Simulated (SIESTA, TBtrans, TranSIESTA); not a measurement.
# Transport through 1 layer of Rh in Ta(100), on the host's in-plane sites, first of a series, part 2 of 2

Aim: the trend of the conductance over a series that starts from 1 layer of Rh in Ta(100), on the host's in-plane sites. The current runs along the third cell vector; the first and last atoms are layers of the leads.

SIESTA 5.4.2, TranSIESTA 5.4.2 and TBtrans 5.4.2; PBE, numerical atomic orbitals (DZP), PseudoDojo norm-conserving files converted to PSML; Green functions with half-infinite leads (the session's first sound run).

So far, conductance (G₀): step 4 (T(E) at 0 V, 14 atoms, case layers 1) 1.23; step 6 (2 layers of Rh in Ta(100), on the host's in-plane sites, case …) 1.09; step 8 (16 atoms, case layers 3) 1.01. Also open channels of the lead: step 4 2.56; step 6 2.56.

**9. Self-consistent junction, 0 V, 16 atoms, case layers 4**

This step: PBE, numerical atomic orbitals (DZP), PseudoDojo norm-conserving files converted to PSML; open system by non-equilibrium Green functions (TranSIESTA 5.4.2).

System of this step: 4 layers of Rh in Ta(100), on the host's in-plane sites. The cell holds 16 atoms: 12 Ta and 4 Rh. Its edges and angles: a = 3.320 Å, b = 3.320 Å, c = 25.017 Å, α = 90.0°, β = 90.0°, γ = 90.0°. Regions: left electrode layer, 4 atoms (4 Ta); scattering region, 8 atoms (4 Ta and 4 Rh); right electrode layer, 4 atoms (4 Ta). The structure's axis is c.

Changed here: layers 4.

The input, DEV.fdf:

```
SystemLabel DEV
NumberOfAtoms 16
NumberOfSpecies 2
%block ChemicalSpeciesLabel
  1 73 Ta
  2 45 Rh
%endblock ChemicalSpeciesLabel
LatticeConstant 1.0 Ang
%block LatticeVectors
  3.320000 0.000000 0.000000
  0.000000 3.320000 0.000000
  0.000000 0.000000 25.017065
%endblock LatticeVectors
AtomicCoordinatesFormat Ang
%block AtomicCoordinatesAndAtomicSpecies
  0.000000 0.000000 0.830000 1
  1.660000 1.660000 2.490000 1
  0.000000 0.000000 4.150000 1
  1.660000 1.660000 5.810000 1
  0.000000 0.000000 7.470000 1
  1.660000 1.660000 9.130000 1
  0.000000 0.000000 10.597133 2
  1.660000 1.660000 11.871399 2
  0.000000 0.000000 13.145665 2
  1.660000 1.660000 14.419932 2
  0.000000 0.000000 15.887065 1
  1.660000 1.660000 17.547065 1
  0.000000 0.000000 19.207065 1
  1.660000 1.660000 20.867065 1
  0.000000 0.000000 22.527065 1
  1.660000 1.660000 24.187065 1
%endblock AtomicCoordinatesAndAtomicSpecies
XC.Functional GGA
XC.Authors PBE
PAO.BasisSize DZP
PAO.EnergyShift 0.01 Ry
PAO.SplitNorm 0.15
Mesh.Cutoff 300 Ry
ElectronicTemperature 300 K
Spin non-polarized
MaxSCFIterations 200
SCF.MustConverge true
SCF.DM.Tolerance 0.002
SCF.H.Tolerance 0.03 eV
TS.SCF.DM.Tolerance 0.0001
TS.SCF.H.Tolerance 2.205e-04 Ry
SCF.Mixer.Method Pulay
SCF.Mixer.Weight 0.05
SCF.Mixer.History 10
WriteMullikenPop 1
%block kgrid.MonkhorstPack
  8 0 0 0.0
  0 8 0 0.0
  0 0 2 0.0
%endblock kgrid.MonkhorstPack
%block TS.Elecs
  Left
  Right
%endblock TS.Elecs
%block TS.Elec.Left
  HS ELEC.TSHS
  DM-init bulk
  chemical-potential Left
  semi-inf-direction -A3
  electrode-position 1
  bulk true
  Eta 0.0001 eV
  Out-of-core true
  tbt.Out-of-core false
%endblock TS.Elec.Left
%block TS.Elec.Right
  HS ELEC.TSHS
  DM-init bulk
  chemical-potential Right
  semi-inf-direction +A3
  electrode-position end -1
  bulk true
  Eta 0.0001 eV
  Out-of-core true
  tbt.Out-of-core false
%endblock TS.Elec.Right
%block TS.ChemPots
  Left
  Right
%endblock TS.ChemPots
%block TS.ChemPot.Left
  mu V/2
  contour.eq
    begin
      C-Left
      T-Left
    end
%endblock TS.ChemPot.Left
%block TS.Contour.C-Left
  part circle
  from -100.0 eV + V/2 to -10 kT + V/2
  points 40
  method g-legendre
%endblock TS.Contour.C-Left
%block TS.Contour.T-Left
  part tail
  from prev to inf
  points 10
  method g-fermi
%endblock TS.Contour.T-Left
%block TS.ChemPot.Right
  mu -V/2
  contour.eq
    begin
      C-Right
      T-Right
    end
%endblock TS.ChemPot.Right
%block TS.Contour.C-Right
  part circle
  from -100.0 eV - V/2 to -10 kT - V/2
  points 40
  method g-legendre
%endblock TS.Contour.C-Right
%block TS.Contour.T-Right
  part tail
  from prev to inf
  points 10
  method g-fermi
%endblock TS.Contour.T-Right
TS.Elecs.Neglect.Principal true
TS.Contours.Eq.Pole 2.5 eV
%block TS.Contours.nEq
  neq
%endblock TS.Contours.nEq
%block TS.Contour.nEq.neq
  part line
  from -|V|/2 - 5 kT to |V|/2 + 5 kT
  delta 0.02 eV
  method mid-rule
%endblock TS.Contour.nEq.neq
Diag.ParallelOverK true
SaveElectrostaticPotential true
DM.UseSaveDM true
SolutionMethod transiesta
TS.Voltage 0 eV
TS.SCF.dQ.Converge false
TS.Contours.nEq.Eta 0.005 eV
```

The run is started by

```console
OMP_NUM_THREADS=1 mpirun -n 4 siesta DEV.fdf > s3.scf0.out
```

Elapsed: 3.6 min, on 4 MPI ranks of Arm Neoverse V1, shared host; peak memory 1.1 GiB.

The open region is not held to a fixed charge; it ends 0.0025 electron under neutrality, which is small. The largest force on an atom between the electrode layers and over 3 Å from them is 2.0 eV/Å, so this geometry lies well off its minimum at this level.

**10. Transmission at zero bias, 16 atoms, case layers 4**

This step: PBE, numerical atomic orbitals (DZP), PseudoDojo norm-conserving files converted to PSML; open system by non-equilibrium Green functions (TBtrans 5.4.2).

The input, TBT.fdf:

```
TS.Voltage 0 eV
%block TBT.k
  16 0 0 0.0
  0 16 0 0.0
  0 0 1 0.0
%endblock TBT.k
%block TBT.Contour.line
  from -1.02 eV to 1.02 eV
  delta 0.04 eV
  method mid-rule
%endblock TBT.Contour.line
TBT.T.Bulk true
TBT.DOS.Gf true
TBT.T.Eig 0
TBT.Elecs.Eta 0.0001 eV
%include DEV.fdf
```

The run is started by

```console
OMP_NUM_THREADS=1 mpirun -n 4 tbtrans TBT.fdf > s3.tbt0.out
```

It took 90 s on 4 MPI ranks; peak memory 0.2 GiB.

One spin. The transmission by energy, zero at the Fermi level:

energy (eV), transmission and a bar from the least value:
```
   -1.000      0.703 ###################
   -0.960      0.735 ####################
   -0.880      0.681 ##################
   -0.840      0.620 ################
   -0.800      0.616 ###############
   -0.720      0.598 ###############
   -0.680      0.650 #################
   -0.640      0.649 #################
   -0.560      0.683 ##################
   -0.520      0.707 ###################
   -0.440      0.688 ##################
   -0.400      0.694 ###################
   -0.360      0.777 ######################
   -0.280      0.810 #######################
   -0.240      0.869 ##########################
   -0.200      0.893 ###########################
   -0.120      0.944 #############################
   -0.080      0.945 #############################
   -0.040      0.967 ##############################
    0.000      0.940 #############################
    0.040      0.966 ##############################
    0.080      0.923 ############################
    0.120      0.844 #########################
    0.200      0.753 #####################
    0.240      0.732 ####################
    0.280      0.736 ####################
    0.360      0.707 ###################
    0.400      0.693 ###################
    0.440      0.660 #################
    0.520      0.518 ###########
    0.560      0.465 #########
    0.640      0.470 #########
    0.680      0.420 #######
    0.720      0.438 ########
    0.800      0.502 ###########
    0.840      0.456 #########
    0.880      0.384 ######
    0.960      0.284 #
    1.000      0.248
```

The conductance is 0.949 G0, 23 % under that of the case layers 1. Per area that is a resistance of 0.00150 Ω µm², or 0.944 fΩ m² once the contact resistance of the lead's 2.557 channels (thermal mean) is taken off.

**11. Self-consistent junction, 0 V, 18 atoms, case layers 5**

This step: PBE, numerical atomic orbitals (DZP), PseudoDojo norm-conserving files converted to PSML; open system by non-equilibrium Green functions (TranSIESTA 5.4.2).

System of this step: 5 layers of Rh in Ta(100), on the host's in-plane sites. The cell holds 18 atoms: 13 Ta and 5 Rh. Cell: a = 3.320 Å, b = 3.320 Å, c = 27.951 Å, α = 90.0°, β = 90.0°, γ = 90.0°. Regions: left electrode layer, 4 atoms (4 Ta); scattering region, 10 atoms (5 Ta and 5 Rh); right electrode layer, 4 atoms (4 Ta). The structure's axis is c.

Changed here: layers 5.

DEV.fdf: that of step 9 with these lines changed.

```diff
@@ -1,3 +1,3 @@
 SystemLabel DEV
-NumberOfAtoms 16
+NumberOfAtoms 18
 NumberOfSpecies 2
@@ -11,3 +11,3 @@
   0.000000 3.320000 0.000000
-  0.000000 0.000000 25.017065
+  0.000000 0.000000 27.951331
 %endblock LatticeVectors
@@ -25,8 +25,10 @@
   1.660000 1.660000 14.419932 2
-  0.000000 0.000000 15.887065 1
-  1.660000 1.660000 17.547065 1
-  0.000000 0.000000 19.207065 1
-  1.660000 1.660000 20.867065 1
-  0.000000 0.000000 22.527065 1
-  1.660000 1.660000 24.187065 1
+  0.000000 0.000000 15.694198 2
+  1.660000 1.660000 17.161331 1
+  0.000000 0.000000 18.821331 1
+  1.660000 1.660000 20.481331 1
+  0.000000 0.000000 22.141331 1
+  1.660000 1.660000 23.801331 1
+  0.000000 0.000000 25.461331 1
+  1.660000 1.660000 27.121331 1
 %endblock AtomicCoordinatesAndAtomicSpecies
```

The run is started by

```console
OMP_NUM_THREADS=1 mpirun -n 4 siesta DEV.fdf > s4.scf0.out
```

Elapsed: 6.3 min, on 4 MPI ranks; peak memory 1.1 GiB.

The open region is not held to a fixed charge; it ends 0.0022 electron under neutrality, which is small. The largest force on an atom between the electrode layers and over 3 Å from them is 1.8 eV/Å, so this geometry lies well off its minimum at this level.

**12. T(E) at 0 V, 18 atoms, case layers 5**

This step: PBE, numerical atomic orbitals (DZP), PseudoDojo norm-conserving files converted to PSML; open system by non-equilibrium Green functions (TBtrans 5.4.2).

TBT.fdf is that of step 10.

The run is started by

```console
OMP_NUM_THREADS=1 mpirun -n 4 tbtrans TBT.fdf > s4.tbt0.out
```

Elapsed: 94 s, on 4 MPI ranks; peak memory 0.21 GiB.

One spin. Transmission against energy, zero at the Fermi level:

| energy (eV) | transmission |
| --- | --- |
| -1.000 | 0.815 |
| -0.960 | 0.769 |
| -0.880 | 0.814 |
| -0.840 | 0.730 |
| -0.800 | 0.670 |
| -0.720 | 0.567 |
| -0.680 | 0.650 |
| -0.640 | 0.703 |
| -0.560 | 0.742 |
| -0.520 | 0.839 |
| -0.440 | 0.910 |
| -0.400 | 0.950 |
| -0.360 | 1.08 |
| -0.280 | 1.12 |
| -0.240 | 1.15 |
| -0.200 | 1.17 |
| -0.120 | 1.06 |
| -0.080 | 1.04 |
| -0.040 | 1.01 |
| 0.000 | 0.990 |
| 0.040 | 0.942 |
| 0.080 | 0.924 |
| 0.120 | 0.860 |
| 0.200 | 0.824 |
| 0.240 | 0.822 |
| 0.280 | 0.809 |
| 0.360 | 0.762 |
| 0.400 | 0.787 |
| 0.440 | 0.752 |
| 0.520 | 0.704 |
| 0.560 | 0.570 |
| 0.640 | 0.485 |
| 0.680 | 0.433 |
| 0.720 | 0.393 |
| 0.800 | 0.332 |
| 0.840 | 0.326 |
| 0.880 | 0.379 |
| 0.960 | 0.347 |
| 1.000 | 0.298 |

The conductance is 0.981 G0, 20 % under that of the case layers 1. Per area that is a resistance of 0.00145 Ω µm², or 0.894 fΩ m² once the contact resistance of the lead's 2.557 channels (thermal mean) is taken off.

**13. The junction at zero bias, 18 atoms, case layers 6**

This step: PBE, numerical atomic orbitals (DZP), PseudoDojo norm-conserving files converted to PSML; open system by non-equilibrium Green functions (TranSIESTA 5.4.2).

System of this step: 6 layers of Rh in Ta(100), on the host's in-plane sites. The cell holds 18 atoms: 12 Ta and 6 Rh. Its edges and angles: a = 3.320 Å, b = 3.320 Å, c = 27.566 Å, α = 90.0°, β = 90.0°, γ = 90.0°. Regions: left electrode layer, 4 atoms (4 Ta); scattering region, 10 atoms (4 Ta and 6 Rh); right electrode layer, 4 atoms (4 Ta). The structure's axis is c.

Changed here: layers 6.

DEV.fdf: that of step 11 with these lines changed.

```diff
@@ -11,3 +11,3 @@
   0.000000 3.320000 0.000000
-  0.000000 0.000000 27.951331
+  0.000000 0.000000 27.565597
 %endblock LatticeVectors
@@ -26,9 +26,9 @@
   0.000000 0.000000 15.694198 2
-  1.660000 1.660000 17.161331 1
-  0.000000 0.000000 18.821331 1
-  1.660000 1.660000 20.481331 1
-  0.000000 0.000000 22.141331 1
-  1.660000 1.660000 23.801331 1
-  0.000000 0.000000 25.461331 1
-  1.660000 1.660000 27.121331 1
+  1.660000 1.660000 16.968464 2
+  0.000000 0.000000 18.435597 1
+  1.660000 1.660000 20.095597 1
+  0.000000 0.000000 21.755597 1
+  1.660000 1.660000 23.415597 1
+  0.000000 0.000000 25.075597 1
+  1.660000 1.660000 26.735597 1
 %endblock AtomicCoordinatesAndAtomicSpecies
```

The run is started by

```console
OMP_NUM_THREADS=1 mpirun -n 4 siesta DEV.fdf > s5.scf0.out
```

Wall time 4.6 min (4 MPI ranks); peak memory 1.1 GiB.

The open region is not held to a fixed charge; it ends 0.0018 electron under neutrality, which is small. The largest force on an atom between the electrode layers and over 3 Å from them is 1.4 eV/Å, so this geometry lies well off its minimum at this level.

**14. Transmission at zero bias, 18 atoms, case layers 6**

This step: PBE, numerical atomic orbitals (DZP), PseudoDojo norm-conserving files converted to PSML; open system by non-equilibrium Green functions (TBtrans 5.4.2).

TBT.fdf is that of step 12.

The run is started by

```console
OMP_NUM_THREADS=1 mpirun -n 4 tbtrans TBT.fdf > s5.tbt0.out
```

Run time: 93 s. Hardware: 4 MPI ranks; peak memory 0.21 GiB.

One spin. The transmission by energy, zero at the Fermi level:

```csv
energy (eV),transmission
-1.000,0.744
-0.960,0.795
-0.880,0.833
-0.840,0.775
-0.800,0.713
-0.720,0.626
-0.680,0.704
-0.640,0.680
-0.560,0.808
-0.520,0.839
-0.440,1.03
-0.400,1.14
-0.360,1.04
-0.280,1.03
-0.240,1.00
-0.200,0.925
-0.120,0.862
-0.080,0.805
-0.040,0.767
0.000,0.748
0.040,0.748
0.080,0.740
0.120,0.744
0.200,0.862
0.240,0.785
0.280,0.699
0.360,0.708
0.400,0.716
0.440,0.704
0.520,0.650
0.560,0.590
0.640,0.501
0.680,0.481
0.720,0.485
0.800,0.411
0.840,0.369
0.880,0.308
0.960,0.313
1.000,0.269
```

The conductance is 0.759 G0, 0.62 times that of the case layers 1. Per area that is a resistance of 0.00187 Ω µm², or 1.32 fΩ m² once the contact resistance of the lead's 2.557 channels (thermal mean) is taken off.

**15. The series together**

The runs compared:

```
    case  conductance (G₀)
layers 1             1.225
layers 2             1.085
layers 3             1.008
layers 4            0.9485
layers 5            0.9807
layers 6            0.7590
```

The runs together. The transmission by energy, zero at the Fermi level:

```
energy (eV)  layers 1  layers 2  layers 3  layers 4  layers 5  layers 6
     -1.000     0.839     0.859     0.769     0.703     0.815     0.744
     -0.920     0.818     0.855     0.852     0.710     0.812     0.819
     -0.840     0.796     0.855     0.842     0.620     0.730     0.775
     -0.760     0.738     0.812     0.790     0.614     0.647     0.648
     -0.680     0.809     0.828     0.872     0.650     0.650     0.704
     -0.600     0.796     0.754     0.844     0.585     0.652     0.686
     -0.520     0.854     0.802     0.812     0.707     0.839     0.839
     -0.440     0.923     0.894     0.852     0.688     0.910      1.03
     -0.360     0.988     0.919      1.03     0.777      1.08      1.04
     -0.280      1.14      1.02      1.16     0.810      1.12      1.03
     -0.200      1.22      1.10      1.12     0.893      1.17     0.925
     -0.120      1.26      1.16      1.12     0.944      1.06     0.862
     -0.040      1.24      1.12      1.06     0.967      1.01     0.767
      0.000      1.21      1.10      1.01     0.940     0.990     0.748
      0.040      1.22      1.04     0.952     0.966     0.942     0.748
      0.120      1.20     0.945     0.905     0.844     0.860     0.744
      0.200      1.19     0.974     0.826     0.753     0.824     0.862
      0.280      1.16     0.959     0.707     0.736     0.809     0.699
      0.360      1.11     0.937     0.622     0.707     0.762     0.708
      0.440      1.06     0.877     0.526     0.660     0.752     0.704
      0.520     0.942     0.806     0.454     0.518     0.704     0.650
      0.600     0.800     0.729     0.407     0.453     0.513     0.542
      0.680     0.757     0.633     0.412     0.420     0.433     0.481
      0.760     0.651     0.621     0.405     0.477     0.361     0.429
      0.840     0.547     0.630     0.408     0.456     0.326     0.369
      0.920     0.501     0.547     0.388     0.321     0.374     0.330
      1.000     0.487     0.481     0.354     0.248     0.298     0.269
```

**16. The series**

This step: conductance over a series of junctions (SIESTA post-processed).

The members are gathered to read the trend.

Table of conductance by layers:

```csv
layers,"conductance (G0 = 2e²/h, a cell)"
1.00,1.23
2.00,1.09
3.00,1.01
4.00,0.949
5.00,0.981
6.00,0.759
```

**17. What came out**

```yaml
conductance_layers_1: 1.23 G₀
conductance_layers_6: 0.759 G₀
```

The conductance goes from 1.23 to 0.759 G0 as the number of layers goes from 1 to 6, falling but for a rise from 4 to 5. In the case layers 1 the junction passes 48 % of what the lead's channels allow. The geometry stands as built, unrelaxed; at zero bias the first case bears forces up to 1.3 eV/Å on atoms away from the electrode layers. The transverse mesh and the energy step were not refined, so the conductance is not shown to be converged. TranSIESTA warns that the electrodes have fewer than the 20 k-points along the current that it recommends. The film keeps the host's in-plane lattice and layer stacking, a strained phase that need not be stable. On a (100) face fcc and bcc stackings are joined by the ratio c/a, 1 for bcc and 1.41 for fcc; the thickest film has 0.77. Spin-orbit coupling is left out. Of the session's 22 records, 8 are not shown: repeated electrode runs and relaxations, cycles of the same form as earlier ones, some side tests of settings, or summaries that rest on unsound runs.

[Logs are printed without paths, hosts, clocks, repeated set-up lines and the standing remarks that a program may print on its own settings, such as how far it seeks lower states.]

[Hosts, paths, dates, database ids (printed as entryN), source tags and the programs' standing remarks are cut or masked in the printed files.]
